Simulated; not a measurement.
# A single-molecule junction: oligo(phenylene ethynylene) of 3 rings with thiolate ends, between Au (111) faces with pyramids

Wanted: the relaxed junction, T(E), conductance and thermopower.

Method: DFT PBE, plane waves, PAW; relaxation of a junction, electrodes held but for their tips, in the first sound run; inputs show where later runs differ.

## (1) The structure

The cell holds 125 atoms: 89 Au, 2 S, 22 C and 12 H. Cell: a = 8.825 Å, b = 8.825 Å, c = 49.661 Å, α = 90.0°, β = 90.0°, γ = 60.0°. Electrodes: Au (111) 3x3 face with a four-atom pyramid; the apex atoms were set 21.176 Å apart; the free molecule is Sc1ccc(C#Cc2ccc(C#Cc3ccc(S)cc3)cc2)cc1. Regions: lower lead, 49 atoms (49 Au); bridge, 36 atoms (2 S, 22 C and 12 H); upper lead, 40 atoms (40 Au). The structure is stacked along c, and the current runs across the ab planes.

## (2) Relaxation of the scattering region

The bridge and the electrodes' tips relax, while 81 atoms stay at the lead's spacing, so that the ends still repeat as a lead.

input.yaml reads:

```yaml
crystal:
  lattice:
    - [8.8246926292, 0.0, 0.0]
    - [4.4123463146, 7.6424079975, 0.0]
    - [0.0, 0.0, 49.6608442546]
  atoms:
    - { symbol: Au, position: [0.5, 0.5, 0.0] }
    - { symbol: Au, position: [0.5, 0.833333333, 0.0] }
    - { symbol: Au, position: [0.5, 0.166666667, 0.0] }
    - { symbol: Au, position: [0.833333333, 0.5, 0.0] }
    - { symbol: Au, position: [0.833333333, 0.833333333, 0.0] }
    - { symbol: Au, position: [0.833333333, 0.166666667, 0.0] }
    - { symbol: Au, position: [0.166666667, 0.5, 0.0] }
    - { symbol: Au, position: [0.166666667, 0.833333333, 0.0] }
    - { symbol: Au, position: [0.166666667, 0.166666667, 0.0] }
    - { symbol: Au, position: [0.611111111, 0.611111111, 0.048363598] }
    - { symbol: Au, position: [0.611111111, 0.944444444, 0.048363598] }
    - { symbol: Au, position: [0.611111111, 0.277777778, 0.048363598] }
    - { symbol: Au, position: [0.944444444, 0.611111111, 0.048363598] }
    - { symbol: Au, position: [0.944444444, 0.944444444, 0.048363598] }
    - { symbol: Au, position: [0.944444444, 0.277777778, 0.048363598] }
    - { symbol: Au, position: [0.277777778, 0.611111111, 0.048363598] }
    - { symbol: Au, position: [0.277777778, 0.944444444, 0.048363598] }
    - { symbol: Au, position: [0.277777778, 0.277777778, 0.048363598] }
    - { symbol: Au, position: [0.722222222, 0.722222222, 0.096727196] }
    - { symbol: Au, position: [0.722222222, 0.055555556, 0.096727196] }
    - { symbol: Au, position: [0.722222222, 0.388888889, 0.096727196] }
    - { symbol: Au, position: [0.055555556, 0.722222222, 0.096727196] }
    - { symbol: Au, position: [0.055555556, 0.055555556, 0.096727196] }
    - { symbol: Au, position: [0.055555556, 0.388888889, 0.096727196] }
    - { symbol: Au, position: [0.388888889, 0.722222222, 0.096727196] }
    - { symbol: Au, position: [0.388888889, 0.055555556, 0.096727196] }
    - { symbol: Au, position: [0.388888889, 0.388888889, 0.096727196] }
    - { symbol: Au, position: [0.833333333, 0.833333333, 0.145090795] }
    - { symbol: Au, position: [0.833333333, 0.166666667, 0.145090795] }
    - { symbol: Au, position: [0.833333333, 0.5, 0.145090795] }
[... 89 atom lines left out ...]
    - { symbol: Au, position: [0.055555556, 0.722222222, 0.951636402] }
    - { symbol: Au, position: [0.055555556, 0.055555556, 0.951636402] }
    - { symbol: Au, position: [0.055555556, 0.388888889, 0.951636402] }
    - { symbol: Au, position: [0.388888889, 0.722222222, 0.951636402] }
    - { symbol: Au, position: [0.388888889, 0.055555556, 0.951636402] }
    - { symbol: Au, position: [0.388888889, 0.388888889, 0.951636402] }
kpoints:
  mp_grid: { grid: [2, 2, 1] }
scf:
  occupations: { method: fermi_dirac, width: 0.1 }
hamiltonian:
  xc: pbe
relax:
  constraints:
    - { sites: [0, 1, 2, 3, 4, 5, 6, 7, 8, 9, 10, 11, 12, 13, 14, 15, 16, 17, 18, 19, 20, 21, 22, 23, 24, 25, 26, 27, 28, 29, 30, 31, 32, 33, 34, 35, 36, 37, 38, 39, 40, 41, 42, 43, 44, 89, 90, 91, 92, 93, 94, 95, 96, 97, 98, 99, 100, 101, 102, 103, 104, 105, 106, 107, 108, 109, 110, 111, 112, 113, 114, 115, 116, 117, 118, 119, 120, 121, 122, 123, 124] }
  f_tol: 0.05
  max_steps: 35
```

Started as:

```console
$ dft run input.yaml --threads 16 --pin off --max-ram 61440MiB --backend cuda --events-out ev --progress --plain --runs-dir out
```

Numbers of over 12 decimals in the logs are rounded to 6 here.

What it wrote:

```text
Warning: at least one further symmetry operation maps every atom of the structure, as the run holds it, onto an atom to within 3.62e-5 (fractional), and is not used: no operation is sought that the atoms, as the run holds them, miss by more than 2.00e-5, twice crystal.symmetry.tolerance (1.0e-5). The run uses 1 unitary operations. The run imposes no operation that its atoms and lattice do not hold. Figures that only  [...]
Engine: dft, aarch64-unknown-linux-gnu
Pseudopotentials: kind: paw
Pseudopotential: Au, paw, valence charge 19, recommended cutoff 420 eV (normal), Au.paw
Pseudopotential: S, paw, valence charge 6, recommended cutoff 420 eV (normal), S.paw
Pseudopotential: C, paw, valence charge 4, recommended cutoff 420 eV (normal), C.paw
Pseudopotential: H, paw, valence charge 1, recommended cutoff 420 eV (normal), H.paw
Functional definition: PBE
  parameter kappa = 0.804
  parameter beta = 0.066725
  exchange = pbe_x(kappa = kappa, mu = beta*pi^2/3)
  correlation = pbe_c(beta = beta)
[...]
Crystal: 125 atoms, lattice volume = 3349.222 Å³
Basis set: ecut = 420 eV, 65451 PW (Γ), exchange–correlation on 120×120×720 points (8 copies of the dense FFT grid, shifted against one another)
Bands: 1082, of which v1, the nominal top of the filled ones, is band 902 counted from 1 (901 counted from 0)
Symmetry: 1 space group operations
Space group: P1 (ITA 1), of the structure as read, at distance tolerance 1.5e-4 Å
k-points: 4
Non-local potential: Au, projectors of the file, l = 0: 3, l = 1: 2, l = 2: 2, l = 3: 1
Non-local potential: S, projectors of the file, l = 0: 2, l = 1: 2, l = 2: 2
Non-local potential: C, projectors of the file, l = 0: 2, l = 1: 2, l = 2: 1
Non-local potential: H, projectors of the file, l = 0: 2, l = 1: 1
PAW form: soft (Blöchl's): semilocal exchange-correlation on the pseudo side does not see the compensation charge
PAW one-centre angular grid: Au, 590 points (default); XC on 64 Gauss nodes
PAW one-centre angular grid: S, 110 points (default); XC on 64 Gauss nodes
PAW one-centre angular grid: C, 110 points (default); XC on 64 Gauss nodes
PAW one-centre angular grid: H, 110 points (default); XC on 64 Gauss nodes
Initial density: superposition of atomic densities (neutral atoms: chi_scale 0, normalization atom), corrected by the library's trained network
Initial wavefunctions: pseudopotential atomic-orbital guess
[...]
Functional: x = pbe(κ = 0.804, μ = 0.219515), c = pbe(β = 0.066725)
SCF iter   1: F=—  HF=-1177788.134976 eV  |F-HF|=—  |Δ(HF+E_count)|=         —  Δρ=4.39e-3  dr2=3.58e1  ethr=1.77e-3  ⟨swp⟩=6.0  Hψ=16298  notcnv=0  defer=186
preconditioner: auto → LDOS  [metal: Δε(μ)=0.004 eV  Ē_g=8.852 eV  σ=0.100 eV  W_gap=0.01  n_scr=848 (ndim 8)  ℏωp=21.2 eV  f_vac=0.413  D(μ)=47.56/eV (n_scr^D=216)  β→1.0]
SCF iter   2: F=—  HF=-1177789.545569 eV  |F-HF|=—  |Δ(HF+E_count)|=    1.41e0  Δρ=1.40e-2  dr2=1.92e2  ethr=1.77e-3  ⟨swp⟩=2.0  Hψ=7058  notcnv=0  defer=470  recentre
[...]
SCF iter  13: F=-1177787.354079 eV  HF=-1177787.354094 eV  |F-HF|=1.47e-5  |Δ(HF+E_count)|=   7.83e-6  Δρ=6.66e-6  dr2=1.56e-5  ethr=3.47e-9  ⟨swp⟩=4.0  Hψ=10665  notcnv=0
SCF 1 converged in 13 iterations: F = -1177787.354079 eV  dr2 = 1.56e-5
  greatest PAW one-centre occupation: 1.000 electrons in one spin orbital (limit 2), on the Au atom at site 93 (counted from 0), in its partial waves of l = 0
relax step   1: F+E_penalty+E_count = -1177787.35407929 eV  Δ(F+E_penalty+E_count) = +0.000e0 eV  max|allowed force component| = 1.967e0 eV/Å  Δτ_max = 0.0000 Å  (13 SCF iters, dr2 threshold 6.25e-5 eV, accepted)
[...]
SCF 2 converged in 6 iterations: F = -1177788.256808 eV  dr2 = 4.36e-5
[...]
SCF 5 converged in 9 iterations: F = -1177788.676733 eV  dr2 = 1.95e-8
[...]
SCF 8 converged in 8 iterations: F = -1177788.714375 eV  dr2 = 7.22e-7
[...]
SCF 11 converged in 7 iterations: F = -1177788.738343 eV  dr2 = 5.86e-6
[...]
SCF 14 converged in 7 iterations: F = -1177788.768639 eV  dr2 = 4.66e-6
[...]
SCF 17 converged in 6 iterations: F = -1177788.825117 eV  dr2 = 1.89e-5
[...]
SCF 20 converged in 6 iterations: F = -1177788.890245 eV  dr2 = 8.54e-6
[...]
SCF 23 converged in 9 iterations: F = -1177788.929439 eV  dr2 = 1.50e-8
[...]
SCF 26 converged in 5 iterations: F = -1177788.946201 eV  dr2 = 3.71e-6
[...]
SCF 29 converged in 5 iterations: F = -1177788.954654 eV  dr2 = 1.53e-6
[...]
SCF 32 converged in 8 iterations: F = -1177788.958747 eV  dr2 = 4.20e-8
[...]
SCF converged after 3 iterations
[...]
- { symbol: C, position: [0.630150, 0.476695, 0.578324] }
    - { symbol: C, position: [0.666596, 0.459444, 0.605990] }
    - { symbol: C, position: [0.527800, 0.536221, 0.624825] }
    - { symbol: C, position: [0.561067, 0.512572, 0.652110] }
    - { symbol: C, position: [0.733991, 0.411305, 0.661718] }
    - { symbol: C, position: [0.873202, 0.337599, 0.642994] }
    - { symbol: C, position: [0.840205, 0.361240, 0.615662] }
    - { symbol: S, position: [0.787940, 0.369358, 0.695627] }
    - { symbol: H, position: [0.546773, 0.428658, 0.333478] }
    - { symbol: H, position: [0.606227, 0.386780, 0.382519] }
    - { symbol: H, position: [0.052137, 0.697196, 0.398728] }
    - { symbol: H, position: [-0.00729433, 0.739693, 0.349675] }
    - { symbol: H, position: [0.185458, 0.659959, 0.486797] }
    - { symbol: H, position: [0.269041, 0.650900, 0.534832] }
    - { symbol: H, position: [0.814554, 0.339857, 0.513203] }
    - { symbol: H, position: [0.730971, 0.348917, 0.465167] }
    - { symbol: H, position: [0.393778, 0.613116, 0.617479] }
    - { symbol: H, position: [0.453231, 0.571319, 0.666520] }
    - { symbol: H, position: [1.007302, 0.260286, 0.650327] }
    - { symbol: H, position: [0.947872, 0.302705, 0.601273] }
    - { symbol: Au, position: [0.535227, 0.484038, 0.721073] }
    - { symbol: Au, position: [0.608254, 0.629175, 0.762945] }
    - { symbol: Au, position: [0.287757, 0.604938, 0.760262] }
    - { symbol: Au, position: [0.606752, 0.263493, 0.762824] }
    - { symbol: Au, position: [0.388889, 0.388889, 0.806546] }
    - { symbol: Au, position: [0.388888889, 0.722222222, 0.806546] }
    - { symbol: Au, position: [0.388888889, 0.055556, 0.806546] }
    - { symbol: Au, position: [0.722222, 0.388889, 0.806546] }
    - { symbol: Au, position: [0.722222, 0.722222222, 0.806546] }
    - { symbol: Au, position: [0.722222, 0.055556, 0.806546] }
    - { symbol: Au, position: [0.055556, 0.388889, 0.806546] }
    - { symbol: Au, position: [0.055556, 0.722222222, 0.806546] }
    - { symbol: Au, position: [0.055556, 0.055556, 0.806546] }
    - { symbol: Au, position: [0.5, 0.500000, 0.854909205] }
    - { symbol: Au, position: [0.500000, 0.833333, 0.854909205] }
    - { symbol: Au, position: [0.500000, 0.166667, 0.854909205] }
    - { symbol: Au, position: [0.833333, 0.500000, 0.854909205] }
    - { symbol: Au, position: [0.833333, 0.833333, 0.854909205] }
    - { symbol: Au, position: [0.833333, 0.166667, 0.854909205] }
    - { symbol: Au, position: [0.166667, 0.500000, 0.854909205] }
    - { symbol: Au, position: [0.166667, 0.833333, 0.854909205] }
    - { symbol: Au, position: [0.166666667, 0.166667, 0.854909205] }
    - { symbol: Au, position: [0.611111, 0.611111111, 0.903273] }
    - { symbol: Au, position: [0.611111, 0.944444, 0.903273] }
    - { symbol: Au, position: [0.611111111, 0.277777778, 0.903273] }
    - { symbol: Au, position: [0.944444, 0.611111111, 0.903273] }
    - { symbol: Au, position: [0.944444, 0.944444, 0.903273] }
    - { symbol: Au, position: [0.944444, 0.277777778, 0.903273] }
    - { symbol: Au, position: [0.277778, 0.611111111, 0.903273] }
    - { symbol: Au, position: [0.277778, 0.944444, 0.903273] }
    - { symbol: Au, position: [0.277778, 0.277777778, 0.903273] }
    - { symbol: Au, position: [0.722222, 0.722222222, 0.951636402] }
    - { symbol: Au, position: [0.722222, 0.055556, 0.951636402] }
    - { symbol: Au, position: [0.722222, 0.388889, 0.951636402] }
    - { symbol: Au, position: [0.055556, 0.722222222, 0.951636402] }
    - { symbol: Au, position: [0.055556, 0.055556, 0.951636402] }
    - { symbol: Au, position: [0.055556, 0.388889, 0.951636402] }
    - { symbol: Au, position: [0.388888889, 0.722222222, 0.951636402] }
    - { symbol: Au, position: [0.388888889, 0.055556, 0.951636402] }
    - { symbol: Au, position: [0.388889, 0.388889, 0.951636402] }
```

Run time: 98 s. Hardware: 1 × NVIDIA GB200 with 16 threads of Arm Neoverse V2, shared host; peak memory 2.4 GiB.

This run has no spin polarisation although its electron count is odd.

Relaxation path (22 of 34):

```tsv
step	energy less that of the first step (eV)	largest force component (eV/Å)
1	0.0000	1.9666
3	-1.2655	0.3423
4	-1.2458	0.4249
6	-1.3371	0.0859
7	-1.3490	0.0677
9	-1.3679	0.1613
10	-1.3745	0.1187
12	-1.3902	0.1448
14	-1.4146	0.1695
15	-1.4296	0.2383
17	-1.4710	0.2646
18	-1.4968	0.2255
20	-1.5362	0.1870
21	-1.5533	0.1535
23	-1.5754	0.0965
25	-1.5880	0.2723
26	-1.5921	0.0656
28	-1.5972	0.1512
29	-1.6006	0.0853
31	-1.6040	0.0309
32	-1.6047	0.0636
34	-1.6057	0.0336
```

Relaxation step 4 was tried and not accepted.

The atoms that moved most (Å):

```tsv
atom	dx	dy	dz	length
H78	-2.714	-0.668	0.822	2.913
H80	2.713	0.667	-0.822	2.912
H79	-2.543	-0.829	0.796	2.790
H81	2.542	0.828	-0.796	2.789
C60	-1.527	-0.371	0.476	1.641
C63	1.526	0.369	-0.476	1.640
C61	-1.436	-0.459	0.435	1.569
C64	1.435	0.458	-0.435	1.568
```

Numbers from this step:

```yaml
energy_at_zero_smearing: -1177788.2187 eV
```

The largest force component on a free atom ends at 0.034 eV/Å, under the limit of 0.05. The apex atoms end 21.96 Å apart, and their nearest bridge atoms lie at 2.31 Å (Au–S) and 2.31 Å (Au–S).

## (3) The open system

This step: DFT PBE, plane waves, PAW; transmission of a junction between electrodes.

The cell is now read as a scatterer between two semi-infinite leads, named by two sites one period apart. The scattering states in its self-consistent potential are matched to the leads' states at each energy. A mesh across the current samples the surface zone of the faces.

input.yaml, as its differences from that of step 2:

```diff
@@ -44,3 +44,3 @@
 kpoints:
-  mp_grid: { grid: [2, 2, 1] }
+  mp_grid: { grid: [4, 4, 1] }
 scf:
@@ -49,6 +49,12 @@
   xc: pbe
-relax:
-  constraints:
-    - { sites: [0, 1, 2, 3, 4, 5, 6, 7, 8, 9, 10, 11, 12, 13, 14, 15, 16, 17, 18, 19, 20, 21, 22, 23, 24, 25, 26, 27, 28, 29, 30, 31, 32, 33, 34, 35, 36, 37, 38, 39, 40, 41, 42, 43, 44, 89, 90, 91, 92, 93, 94, 95, 96, 97, 98, 99, 100, 101, 102, 103, 104, 105, 106, 107, 108, 109, 110, 111, 112, 113, 114, 115, 116, 117, 118, 119, 120, 121, 122, 123, 124] }
-  f_tol: 0.05
-  max_steps: 35
+output:
+  transmission:
+    leads: [[116, 4]]
+    e_range: [-1.54, 1.54]
+    de: 0.035
+    kmesh: [6, 6]
+  dos: { projected: true, e_range: [-5, 4] }
+  write_potential: true
+  write_density: true
+  volumetric_format: npy
+  elf: true
```

Atom lines that are left out differ too.

What it wrote:

```text
[...]
Crystal: 125 atoms, lattice volume = 3349.222 Å³
Basis set: ecut = 420 eV, 65451 PW (Γ)
Bands: 1082, of which v1, the nominal top of the filled ones, is band 902 counted from 1 (901 counted from 0)
Symmetry: 1 space group operations
[...]
k-points: 10 of 16 (time reversal used)
[...]
SCF iter   1: F=—  HF=-1177792.342351 eV  |F-HF|=—  |Δ(HF+E_count)|=         —  Δρ=4.19e-3  dr2=3.74e1  ethr=1.77e-3  ⟨swp⟩=6.0  Hψ=39944  notcnv=0  defer=826
[...]
SCF iter   6: F=—  HF=-1177791.530036 eV  |F-HF|=—  |Δ(HF+E_count)|=   3.13e-2  Δρ=6.19e-4  dr2=2.70e-1  ethr=2.47e-5  ⟨swp⟩=1.4  Hψ=12817  notcnv=0  defer=1193
[...]
SCF iter  11: F=—  HF=-1177791.503805 eV  |F-HF|=—  |Δ(HF+E_count)|=   7.29e-5  Δρ=4.57e-6  dr2=3.76e-6  ethr=2.66e-8  ⟨swp⟩=1.4  Hψ=10115  notcnv=0  defer=1187
[...]
SCF iter  13: F=-1177791.533422 eV  HF=-1177791.533422 eV  |F-HF|=9.17e-8  |Δ(HF+E_count)|=   2.70e-8  Δρ=6.71e-7  dr2=9.72e-8  ethr=5.55e-12  ⟨swp⟩=16.0  Hψ=50719  notcnv=0
SCF 1 converged in 13 iterations: F = -1177791.533422 eV  dr2 = 9.72e-8
[...]
transmission: 152 of 1500 steps passed
transmission: 306 of 1500 steps passed
[...]
transmission: 1201 of 1500 steps passed
[...]
SCF converged after 13 iterations
[...]
--- Transmission ---
  basis      : 595 plane waves across, 75 finite elements along
  points     : 20, standing for a mesh of 6 x 6
  on the GPU : 20 of these points
  filling    : by the input's occupations and mesh, since the crystals that have channels conduct as metals do. If one of these is a semiconductor, that mesh has misplaced its level
  energies   : 89 from -1.540000 to 1.540000 eV about the Fermi level, 0.035000 eV apart; the leads are filled to 0.000000 eV, and channels, transmission and decay are at 0.000000 eV
  crystal 0  : Au9, at the sites [116, 4], period 2.4018 Å, over 21.62 Å; its Hamiltonian steps by up to 14.9 meV
    offset         : up to 0.0000 Å between an atom of the period and one for which it stands
    filled         : 1.5 meV over the level at which it is neutral
    channels       : 7.194444e0 a spin
    conductance    : 8.3015e14 S/m² at 300 K; may be off by some 0.0 % by where its bands' edges are placed, 12.4 % from the k-mesh, 0.0 % from the distance to neutral
  junction   : crystal 0 to crystal 0, 0.50 to 47.76 Å
    transmission   : 3.258708e-2 a spin
    conductance    : 5.6974e12 S/m² at 300 K (5.7183e12 on every other point, 5.8827e12 on every other energy)
    error estimate : 3.3 % from the energy spacing and 6.9 % from band edges of the leads and from resonances (wavevectors taken as independent; lower de), 4.7 % from the k-mesh, 137.3 % from the steps of its leads' Hamiltonians or their offsets (lay more layers), 2.9 % from the distance to neutral
    resistance     : 1.7432e-1 Ω µm² beyond half of each lead's own
```

Elapsed: 10 min, on 1 × NVIDIA GB200 with 16 threads; peak memory 41 GiB.

In the SCF lines HF is the Harris–Foulkes energy and dr2 the Hartree energy of the density residual, in eV; the loop may stop once dr2 is under the threshold and the program's other checks hold. Hψ counts applications of the Hamiltonian.

Numbers from this step:

- energy at zero smearing: -1177790.9730 eV
- transmission at the energy nearest the Fermi level, one spin: 0.03259
- step of the lead's Hamiltonian: 14.9 meV
- conductance of the junction: 0.04959 G₀
- conductance of the bulk lead, a 3×3 cell, mean over the mesh: 7.226 G₀
- channels of the bulk lead, one spin, mean over the mesh: 7.194

The transmission, one spin by energy, zero at the Fermi level:

```tsv
energy (eV)	transmission, one spin
-1.54	0.0178
-1.44	0.00385
-1.33	0.0287
-1.26	0.648
-1.23	0.0697
-1.12	0.00972
-1.01	0.00609
-0.91	0.00660
-0.81	0.0108
-0.70	0.0293
-0.59	0.207
-0.53	0.980
-0.49	0.512
-0.39	0.142
-0.28	0.165
-0.17	0.845
-0.07	0.113
0.00	0.0326
0.07	0.0119
0.17	0.00500
0.28	0.00271
0.39	0.00177
0.49	0.00115
0.59	9.4e-4
0.70	8.0e-4
0.81	8.4e-4
0.91	9.5e-4
1.01	0.00115
1.12	0.00149
1.23	0.00202
1.33	0.00341
1.44	0.00562
1.54	0.0119
```

Open channels of the lead, one spin against energy, zero at the Fermi level:

```tsv
energy (eV)	open channels of the lead, one spin
-1.54	4.69
-1.47	4.69
-1.36	5.19
-1.29	5.19
-1.19	5.53
-1.12	5.53
-1.05	5.86
-0.94	6.03
-0.88	6.03
-0.81	6.03
-0.70	6.08
-0.63	6.08
-0.53	6.42
-0.46	6.42
-0.39	6.75
-0.28	7.42
-0.21	7.25
-0.14	7.25
-0.04	7.25
0.00	7.19
0.04	7.25
0.14	7.25
0.21	7.14
0.28	7.25
0.39	7.25
0.46	7.25
0.53	7.42
0.63	7.75
0.70	7.92
0.81	7.92
0.88	7.92
0.94	7.92
1.05	7.86
1.12	7.92
1.19	7.83
1.29	7.5
1.36	7.5
1.47	7.83
1.54	7.83
```

Transmission over wavevector across the current, first component and second component. At 0.0000 eV from the Fermi level, one spin.

Ten even steps from '_' (0.0222) to '@' (0.0646):
```
..::::----::
__......@@..
____..__..__
__..@@......
..::----::::
::::--::--::
```
Columns: wavevector across the current, first component (fraction of b1) from -0.5 to 0.333; rows upwards: second component (fraction of b2) from -0.5 to 0.333.

The planar mean of the electrostatic potential energy, less the Fermi level oscillates, so the rows of the table below give means over windows of 2.5 Å about each position, cut where the curve ends. Its first 14 maxima inside the range that stand out by 2 % of the span (Å: eV): 1.1: 0.709, 3.4: 0.400, 6.2: -0.00558, 8.4: 0.945, 10.8: 1.70, 13.1: 3.56, 16.1: 4.17, 18.1: 3.23, 20.3: 4.05, 21.5: 4.19, 22.6: 3.87, 25.0: 2.72, 26.9: 3.89, 28.0: 4.10. Its first 14 minima: 2.3: -16.2, 5.0: -15.7, 7.3: -16.0, 9.7: -16.0, 11.9: -1.80, 13.8: 2.65, 17.2: 1.95, 19.2: 1.95, 21.1: 3.57, 22.2: 3.38, 23.9: 2.03, 25.7: 2.03, 27.6: 3.42, 28.8: 3.44.

Planar mean of the electrostatic potential energy, less the Fermi level against z; means over each step:

```tsv
z (Å)	planar mean of the electrostatic potential energy, less the Fermi level (eV)
0.0	-7.50
2.5	-7.58
5.0	-7.59
7.5	-7.63
10.0	-7.01
12.5	1.11
15.0	3.30
17.5	2.70
20.0	3.08
22.5	3.38
25.0	2.33
27.5	3.57
30.0	2.94
32.5	2.87
35.0	3.16
37.5	0.829
40.0	-7.31
42.5	-7.47
45.0	-7.68
47.5	-7.58
```

By hand: the program gives 5.6974 × 10^12 S/m² over the cell's cross-section of 67.44 Å² = 6.744 × 10^-19 m², so one cell conducts 3.842 × 10^-6 S. Divided by G0 = 2e²/h = 7.748 × 10^-5 S this is 0.0496 G0, a resistance of 260 kΩ.

The conductance is 0.0496 G₀; the transmission at the nearest energy alone would give 0.0326 G₀, so T(E) varies within the thermal window. The value hangs on where a semilocal functional puts the molecule's levels, which is known only roughly. The lead's Hamiltonian steps by 14.9 meV, which the program lets pass, though it counts in the error estimate. The largest term of the program's error estimate is 137 %, from the steps of its leads' Hamiltonians or their offsets.

(Continued in part 2 of 2.)

[Logs are printed without paths, hosts, clocks, repeated set-up lines and the standing remarks that a program may print on its own settings, such as how far it seeks lower states.]

[Hosts, paths, dates, database ids (printed as entryN), source tags and the programs' standing remarks are cut or masked in the printed files.]
